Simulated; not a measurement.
## Pd/AlN/Re: the effect of an inserted layer

The clean Pd/AlN/Re junction against two with a changed interface. The lower electrode is Pd fcc(111), the upper one Re hcp(0001); the barrier is AlN rock salt(111) (N and N faces). In the first transport cell, after relaxation, the nearest pair of electrode and barrier is Pd–N at 1.93 Å, along the normal, at the lower face and Re–N at 1.86 Å, along the normal, at the upper one. Added layers are forced onto the same net, whatever their own spacing. All share a net of side 2.786 Å, which strains the lower electrode by +0.0 %, the upper one by +0.6 % and the barrier by -3.2 %, against typed lattice constants near PBE's. The first steps treat the bulk electrodes alone.

Method: PBE DFT, plane waves, PAW files, in the first sound run; inputs show where later runs differ.

## Step 1: The structure

The structure is cubic, space group Fm-3m (No. 225). The conventional cell has a = 3.940 Å, b = 3.940 Å, c = 3.940 Å, α = 90.00°, β = 90.00°, γ = 90.00°. Nearest to Pd lie 12 Pd at 2.79 Å.

Structure file:

```cif
data_structure
_symmetry_space_group_name_H-M 'P 1'
_symmetry_Int_Tables_number 1
_cell_length_a 2.7860
_cell_length_b 2.7860
_cell_length_c 6.8243
_cell_angle_alpha 90.000
_cell_angle_beta 90.000
_cell_angle_gamma 120.000
_cell_volume 45.87
loop_
_atom_site_label
_atom_site_type_symbol
_atom_site_fract_x
_atom_site_fract_y
_atom_site_fract_z
_atom_site_occupancy
Pd1 Pd 0.00000 0.00000 0.00000 1
Pd2 Pd 0.33333 0.66667 0.33333 1
Pd3 Pd 0.66667 0.33333 0.66667 1
```

## Step 2: Layer spacing of the electrode, 3 atoms, electrode Pd fcc(111)

The electrode is held to the junction's net and relaxed along the normal; its spacing is used for the ideal lead layers.

input.yaml

```yaml
crystal:
  lattice:
    - [2.786, 0.0, 0.0]
    - [-1.393, 2.4127467749, 0.0]
    - [0.0, 0.0, 6.8242814127]
  atoms:
    - { symbol: Pd, position: [0.0, 0.0, 0.0] }
    - { symbol: Pd, position: [0.3333333333, 0.6666666667, 0.3333333333] }
    - { symbol: Pd, position: [0.6666666667, 0.3333333333, 0.6666666667] }
kpoints:
  mp_grid: { grid: [18, 18, 5] }
scf:
  occupations: { method: fermi_dirac, width: 0.1 }
  max_iter: 150
hamiltonian:
  xc: pbe
relax:
  f_tol: 0.01
  max_steps: 40
  cell: { fix: [a, b, angles] }
```

The run is started by

```
$ dft run input.yaml --threads 4 --pin off --max-ram 10240MiB --backend cpu --events-out ev --progress --plain --runs-dir out
```

Numbers of over 12 decimals in the logs are rounded to 6 here.

Log:

```text
Engine: dft, aarch64-unknown-linux-gnu
Pseudopotentials: kind: paw
Pseudopotential: Pd, paw, valence charge 18, recommended cutoff 420 eV (normal), Pd.paw
Functional definition: PBE
  parameter kappa = 0.804
  parameter beta = 0.066725
  exchange = pbe_x(kappa = kappa, mu = beta*pi^2/3)
  correlation = pbe_c(beta = beta)
Crystal: 3 atoms, lattice volume = 45.872 Å³
Basis set: ecut = 420 eV, 911 PW (Γ), exchange–correlation on 40×40×96 points (8 copies of the dense FFT grid, shifted against one another)
Bands: 33, of which v1, the nominal top of the filled ones, is band 27 counted from 1 (26 counted from 0)
Symmetry: 36 space group operations
Space group: Fm-3m (ITA 225), of the structure as read, at distance tolerance 3.6e-5 Å
k-points: 165 of 1620
Non-local potential: Pd, projectors of the file, l = 0: 2, l = 1: 2, l = 2: 2, l = 3: 1
PAW form: soft (Blöchl's): semilocal exchange-correlation on the pseudo side does not see the compensation charge
PAW one-centre angular grid: Pd, 590 points (default); XC on 64 Gauss nodes
Initial density: superposition of atomic densities (neutral atoms: chi_scale 0, normalization atom), corrected by the library's trained network
Initial wavefunctions: pseudopotential atomic-orbital guess
Functional: x = pbe(κ = 0.804, μ = 0.219515), c = pbe(β = 0.066725)
SCF iter   1: F=—  HF=-20918.658577 eV  |F-HF|=—  |Δ(HF+E_count)|=         —  Δρ=3.28e-3  dr2=3.24e-3  ethr=1.77e-3  ⟨swp⟩=5.3  Hψ=21808  notcnv=0
preconditioner: auto → Kerker (q_TF=auto, 2.803 Å⁻¹)  [metal: Δε(μ)=0.004 eV  Ē_g=9.302 eV  σ=0.100 eV  W_gap=0.01  n_scr=24 (ndim 8)  ℏωp=30.0 eV  f_vac=0.000  D(μ)=6.08/eV (n_scr^D=94)]
SCF iter   2: F=—  HF=-20918.658806 eV  |F-HF|=—  |Δ(HF+E_count)|=   2.28e-4  Δρ=1.61e-3  dr2=6.45e-4  ethr=6.01e-6  ⟨swp⟩=1.2  Hψ=7034  notcnv=0
SCF iter   3: F=—  HF=-20918.659035 eV  |F-HF|=—  |Δ(HF+E_count)|=   2.29e-4  Δρ=3.45e-4  dr2=4.00e-5  ethr=1.20e-6  ⟨swp⟩=2.4  Hψ=7438  notcnv=0
SCF iter   4: F=—  HF=-20918.659047 eV  |F-HF|=—  |Δ(HF+E_count)|=   1.19e-5  Δρ=7.19e-5  dr2=1.38e-6  ethr=7.41e-8  ⟨swp⟩=2.2  Hψ=7342  notcnv=0
iter 5 did not close the SCF: its close was put off for the readings that it lacked (scf_convergence_deferred on its scf_iter line)
SCF iter   5: F=-20918.659048 eV  HF=-20918.659048 eV  |F-HF|=1.86e-8  |Δ(HF+E_count)|=   7.70e-7  Δρ=1.33e-5  dr2=5.38e-8  ethr=2.55e-9  ⟨swp⟩=2.2  Hψ=7064  notcnv=0
SCF iter   6: F=-20918.659048 eV  HF=-20918.659048 eV  |F-HF|=3.57e-10  |Δ(HF+E_count)|=   2.09e-8  Δρ=2.54e-6  dr2=2.15e-9  ethr=9.97e-11  ⟨swp⟩=2.0  Hψ=17205  notcnv=0
SCF 1 converged in 6 iterations: F = -20918.659048 eV  dr2 = 2.15e-9
  greatest PAW one-centre occupation: 0.999 electrons in one spin orbital (limit 2), on the Pd atom at site 2 (counted from 0), in its partial waves of l = 0
relax step   1: F+E_penalty+E_count = -20918.65904770 eV  Δ(F+E_penalty+E_count) = +0.000e0 eV  max|allowed force component| = 1.314e-26 eV/Å  Δτ_max = 0.0000 Å  P = +0.670 GPa  Ω = 45.872 Å³  fix = [a, b, alpha, beta, gamma]  reactions: a +0.643, b +0.643 GPa  (6 SCF iters, dr2 threshold 1.00e-7 eV, accepted)
Crystal: 3 atoms, lattice volume = 46.038 Å³
Initial density: handed on by an earlier stage of this run
Initial wavefunctions: those handed on with the density
iter 1 solved again at ethr=4.76e-7 eV; its pass at ethr=3.10e-3 eV (dr2=2.57e-4 eV) is discarded
SCF iter   1: F=—  HF=-20918.659251 eV  |F-HF|=—  |Δ(HF+E_count)|=         —  Δρ=8.58e-4  dr2=1.44e-4  ethr=4.76e-7  ⟨swp⟩=2.1  Hψ=22781  notcnv=0
preconditioner: auto → Kerker (q_TF=auto, 2.802 Å⁻¹)  [metal: Δε(μ)=0.002 eV  Ē_g=9.267 eV  σ=0.100 eV  W_gap=0.00  n_scr=24 (ndim 8)  ℏωp=30.0 eV  f_vac=0.000  D(μ)=6.11/eV (n_scr^D=94)]
SCF iter   2: F=—  HF=-20918.659241 eV  |F-HF|=—  |Δ(HF+E_count)|=   1.04e-5  Δρ=3.71e-4  dr2=3.15e-5  ethr=2.66e-7  ⟨swp⟩=1.0  Hψ=5445  notcnv=0
SCF iter   3: F=—  HF=-20918.659233 eV  |F-HF|=—  |Δ(HF+E_count)|=   7.43e-6  Δρ=8.08e-5  dr2=2.07e-6  ethr=5.83e-8  ⟨swp⟩=1.0  Hψ=5445  notcnv=0
iter 4 did not close the SCF: its close was put off for the readings that it lacked (scf_convergence_deferred on its scf_iter line)
SCF iter   4: F=-20918.659233 eV  HF=-20918.659233 eV  |F-HF|=1.82e-8  |Δ(HF+E_count)|=   2.12e-7  Δρ=1.83e-5  dr2=7.90e-8  ethr=3.84e-9  ⟨swp⟩=2.2  Hψ=7483  notcnv=0
iter 5 did not close the SCF: its close was put off for the readings that it lacked (scf_convergence_deferred on its scf_iter line)
SCF iter   5: F=-20918.659233 eV  HF=-20918.659233 eV  |F-HF|=3.87e-9  |Δ(HF+E_count)|=   3.33e-9  Δρ=6.26e-6  dr2=1.17e-8  ethr=1.46e-10  ⟨swp⟩=2.2  Hψ=9748  notcnv=0
SCF iter   6: F=-20918.659233 eV  HF=-20918.659233 eV  |F-HF|=9.09e-11  |Δ(HF+E_count)|=   4.41e-9  Δρ=1.25e-6  dr2=4.71e-10  ethr=2.17e-11  ⟨swp⟩=1.4  Hψ=11851  notcnv=0
SCF 2 converged in 6 iterations: F = -20918.659233 eV  dr2 = 4.71e-10
relax step   2: F+E_penalty+E_count = -20918.65923293 eV  Δ(F+E_penalty+E_count) = -1.852e-4 eV  max|allowed force component| = 7.355e-28 eV/Å  Δτ_max = 0.0000 Å  P = +0.068 GPa  Ω = 46.038 Å³  energy of the carried Pulay correction = -6.620e-5 eV  fix = [a, b, alpha, beta, gamma]  reactions: a +0.217, b +0.217 GPa  (6 SCF iters, dr2 threshold 3.00e-7 eV, accepted)
Crystal: 3 atoms, lattice volume = 45.998 Å³
iter 1 solved again at ethr=2.92e-8 eV; its pass at ethr=3.10e-3 eV (dr2=1.58e-5 eV) is discarded
SCF iter   1: F=—  HF=-20918.659259 eV  |F-HF|=—  |Δ(HF+E_count)|=         —  Δρ=2.07e-4  dr2=8.46e-6  ethr=2.92e-8  ⟨swp⟩=2.0  Hψ=22460  notcnv=0
preconditioner: auto → Kerker (q_TF=auto, 2.802 Å⁻¹)  [metal: Δε(μ)=0.003 eV  Ē_g=9.270 eV  σ=0.100 eV  W_gap=0.01  n_scr=24 (ndim 8)  ℏωp=30.0 eV  f_vac=0.000  D(μ)=6.11/eV (n_scr^D=94)]
SCF iter   2: F=—  HF=-20918.659279 eV  |F-HF|=—  |Δ(HF+E_count)|=   1.99e-5  Δρ=8.97e-5  dr2=1.84e-6  ethr=1.57e-8  ⟨swp⟩=1.0  Hψ=5445  notcnv=0
iter 3 did not close the SCF: its close was put off for the readings that it lacked (scf_convergence_deferred on its scf_iter line)
SCF iter   3: F=-20918.659278 eV  HF=-20918.659278 eV  |F-HF|=3.28e-8  |Δ(HF+E_count)|=   4.26e-7  Δρ=1.96e-5  dr2=1.22e-7  ethr=3.40e-9  ⟨swp⟩=1.0  Hψ=5445  notcnv=0
iter 4 did not close the SCF: its close was put off for the readings that it lacked (scf_convergence_deferred on its scf_iter line)
SCF iter   4: F=-20918.659278 eV  HF=-20918.659278 eV  |F-HF|=8.91e-10  |Δ(HF+E_count)|=   1.24e-8  Δρ=4.31e-6  dr2=4.30e-9  ethr=2.26e-10  ⟨swp⟩=2.2  Hψ=7430  notcnv=0
iter 5 did not close the SCF: its close was put off for the readings that it lacked (scf_convergence_deferred on its scf_iter line)
SCF iter   5: F=-20918.659278 eV  HF=-20918.659278 eV  |F-HF|=2.11e-10  |Δ(HF+E_count)|=  1.20e-10  Δρ=1.45e-6  dr2=6.29e-10  ethr=7.96e-12  ⟨swp⟩=2.2  Hψ=9784  notcnv=0
SCF iter   6: F=-20918.659278 eV  HF=-20918.659278 eV  |F-HF|=0.00e0  |Δ(HF+E_count)|=  2.47e-10  Δρ=3.01e-7  dr2=2.87e-11  ethr=1.16e-12  ⟨swp⟩=1.0  Hψ=11795  notcnv=0
SCF 3 converged in 6 iterations: F = -20918.659278 eV  dr2 = 2.87e-11
relax step   3: F+E_penalty+E_count = -20918.65927817 eV  Δ(F+E_penalty+E_count) = -4.524e-5 eV  max|allowed force component| = 1.122e-28 eV/Å  Δτ_max = 0.0000 Å  P = +0.212 GPa  Ω = 45.998 Å³  energy of the carried Pulay correction = -5.020e-5 eV  fix = [a, b, alpha, beta, gamma]  reactions: a +0.319, b +0.319 GPa  (6 SCF iters, dr2 threshold 1.34e-7 eV, accepted)
Initial wavefunctions: pseudopotential atomic-orbital guess (no wavefunctions were taken with the density)
iter 1 solved again at ethr=3.99e-9 eV; its pass at ethr=3.10e-3 eV (dr2=2.15e-6 eV) is discarded
SCF iter   1: F=—  HF=-20918.659307 eV  |F-HF|=—  |Δ(HF+E_count)|=         —  Δρ=7.77e-6  dr2=5.02e-9  ethr=3.99e-9  ⟨swp⟩=3.5  Hψ=35914  notcnv=0
SCF iter   2: F=—  HF=-20918.659327 eV  |F-HF|=—  |Δ(HF+E_count)|=   2.08e-5  Δρ=3.92e-6  dr2=1.14e-9  ethr=9.30e-12  ⟨swp⟩=2.0  Hψ=10012  notcnv=0
SCF iter   3: F=—  HF=-20918.659327 eV  |F-HF|=—  |Δ(HF+E_count)|=   1.13e-9  Δρ=6.62e-7  dr2=4.99e-11  ethr=2.12e-12  ⟨swp⟩=2.9  Hψ=11336  notcnv=0
iter 4 did not close the SCF: its close was put off for the readings that it lacked (scf_convergence_deferred on its scf_iter line)
SCF iter   4: F=-20918.659327 eV  HF=-20918.659327 eV  |F-HF|=0.00e0  |Δ(HF+E_count)|=  3.27e-11  Δρ=1.22e-7  dr2=1.60e-12  ethr=1.00e-12  ⟨swp⟩=1.0  Hψ=5445  notcnv=0
iter 5 did not close the SCF: its close was put off for the readings that it lacked (scf_convergence_deferred on its scf_iter line)
SCF iter   5: F=-20918.659327 eV  HF=-20918.659327 eV  |F-HF|=0.00e0  |Δ(HF+E_count)|=    0.00e0  Δρ=2.67e-8  dr2=2.18e-13  ethr=1.00e-12  ⟨swp⟩=1.0  Hψ=5445  notcnv=0
iter 6 did not close the SCF: its close was put off for the readings that it lacked (scf_convergence_deferred on its scf_iter line)
SCF iter   6: F=-20918.659327 eV  HF=-20918.659327 eV  |F-HF|=3.64e-12  |Δ(HF+E_count)|=  3.64e-12  Δρ=6.33e-9  dr2=1.55e-14  ethr=1.00e-12  ⟨swp⟩=1.0  Hψ=5445  notcnv=0
iter 7 did not close the SCF: its close was put off for the readings that it lacked (scf_convergence_deferred on its scf_iter line)
SCF iter   7: F=-20918.659327 eV  HF=-20918.659327 eV  |F-HF|=7.28e-12  |Δ(HF+E_count)|=  3.64e-12  Δρ=1.29e-9  dr2=4.12e-16  ethr=1.00e-12  ⟨swp⟩=1.0  Hψ=5445  notcnv=0
SCF iter   8: F=-20918.659327 eV  HF=-20918.659327 eV  |F-HF|=3.64e-12  |Δ(HF+E_count)|=  7.28e-12  Δρ=2.36e-10  dr2=1.18e-17  ethr=1.00e-12  ⟨swp⟩=1.0  Hψ=11550  notcnv=0
SCF 4 converged in 8 iterations: F = -20918.659327 eV  dr2 = 1.18e-17
relax step   4: F+E_penalty+E_count = -20918.65932746 eV  Δ(F+E_penalty+E_count) = -4.929e-5 eV  max|allowed force component| = 2.150e-29 eV/Å  Δτ_max = 0.0000 Å  P = +0.210 GPa  Ω = 45.998 Å³  fix = [a, b, alpha, beta, gamma]  reactions: a +0.318, b +0.318 GPa  stress off target by 5.66e-3 GPa on what of the cell is left free  SCF on the basis re-selected at this cell (its energy is not comparable with the rows above)  (8 SCF iters)
basis re-selected at this cell: Δ(F+E_penalty+E_count) = -4.929e-5 eV, ΔP = -0.002 GPa vs the last step (what re-selecting the basis moved, of the pressure what is left beyond the Pulay correction that the steps carried, after the strain that the cell walked since its last selection, with what the two solves' SCF thresholds leave and, on support functions, any second-order correction that the steps lacked; it is no m [...]
SCF converged after 8 iterations
Free energy (F): -20918.659327 eV
Harris-Foulkes:  -20918.659327 eV  (|F-HF|=3.64e-12)
Internal energy: -20918.466173 eV  (E = F + TS)
E sigma→0 (E₀):  -20918.562750 eV
Entropy (-TS):   -0.193155 eV (-64.385 meV/atom)
Fermi energy:    18.833243 eV
--- Per-component energies (eV) ---
  E_band       = -456.445116
  E_kinetic    = 1539.351750
  E_local      = -5409.145762  (includes V_loc(G=0)·N_el)
  E_nonlocal   = 651.655977
  E_hartree    = 2191.880537
  E_xc         = -505.398333
  E_vxc        = -634.019786  (∫ρ·V_xc dr)
  E_paw        = -11250.587429  (= ΣΔE_a)
  E_vpaw       = -988.048971  (= ΣTr[D̂ρ^β])
  E_aug_tail   = 0.000602  (compensation charges beyond the density's cutoff)
  E_ewald      = -8136.223515
  E_smearing   = -0.193155  (= −TS)
  E_closure    = 0.000000  (closes the sum)
  Σ components = -20918.659327   (vs F -20918.659327, Δ=0.00e0)
--- Forces (eV/Å), atoms counted from 1 ---
  atom   1  Pd     0.00000000     0.00000000    -0.00000000
  atom   2  Pd    -0.00000000    -0.00000000     0.00000000
  atom   3  Pd    -0.00000000    -0.00000000    -0.00000000
  max |Σ_I F_I| component: 1.26e-29 eV/Å
--- Stress (GPa, compression-positive) ---
        0.317739       0.000000       0.000000
        0.000000       0.317739       0.000000
        0.000000       0.000000      -0.005656
  P = ⅓ Tr σ = 0.2099 GPa (2.099 kbar)
--- Relaxed structure (3 steps of the walk, 3 accepted, 1 SCFs on fresh bases) ---
  F+E_penalty+E_count = -20918.65932746 eV   max|allowed force component| = 2.150e-29 eV/Å   (the final SCF, on the basis selected at the relaxed cell)
  cell:  # Å, volume = 45.9975 Å³
    - [2.786000, 0, 0]
    - [-1.393000, 2.412747, 0]
    - [0, 0, 6.842920]
  atoms:
    - { symbol: Pd, position: [0, 0, 0] }
    - { symbol: Pd, position: [0.333333, 0.666667, 0.333333] }
    - { symbol: Pd, position: [0.666667, 0.333333, 0.666667] }
```

The job ended after 9.6 s (4 threads of Arm Neoverse V1, shared host; peak memory 0.47 GiB).

Step by step:

```
step  energy less that of the first step (eV)  largest force component (eV/Å)  pressure (GPa)  volume (Å³)
   1                                   0.0000                          0.0000            0.67        45.87
   2                                  -0.0002                          0.0000            0.07        46.04
   3                                  -0.0002                          0.0000            0.21        46.00
  4*                                  -0.0003                          0.0000            0.21        46.00
```

Relaxation steps marked * repeat the geometry before them on a plane-wave basis chosen anew for their cell, so energy and pressure can jump there.

The run keeps the 36 symmetry operations that it works with, so distortions that break them were not tested.

```
     cell as run  before  after  change
           a (Å)   2.786  2.786  -0.0 %
           b (Å)   2.786  2.786  -0.0 %
           c (Å)   6.824  6.843  +0.3 %
volume (Å³/atom)   15.29  15.33  +0.3 %
```

Final coordinates:

```cif
data_structure
_symmetry_space_group_name_H-M 'P 1'
_symmetry_Int_Tables_number 1
_cell_length_a 2.7860
_cell_length_b 2.7860
_cell_length_c 6.8429
_cell_angle_alpha 90.000
_cell_angle_beta 90.000
_cell_angle_gamma 120.000
_cell_volume 46.00
loop_
_atom_site_label
_atom_site_type_symbol
_atom_site_fract_x
_atom_site_fract_y
_atom_site_fract_z
_atom_site_occupancy
Pd1 Pd 0.00000 0.00000 0.00000 1
Pd2 Pd 0.33333 0.66667 0.33333 1
Pd3 Pd 0.66667 0.33333 0.66667 1
```

This step gave:

```
free energy  : -20918.6593 eV
Fermi energy : 18.83 eV
pressure     : 0.2099 GPa
```

The cell grew by 0.3 % in volume.

[end of part 1 of 7]

[Logs are printed without paths, hosts, clocks, repeated set-up lines and the standing remarks that a program may print on its own settings, such as how far it seeks lower states.]

[Hosts, paths, dates, database ids (printed as entryN), source tags and the programs' standing remarks are cut or masked in the printed files.]
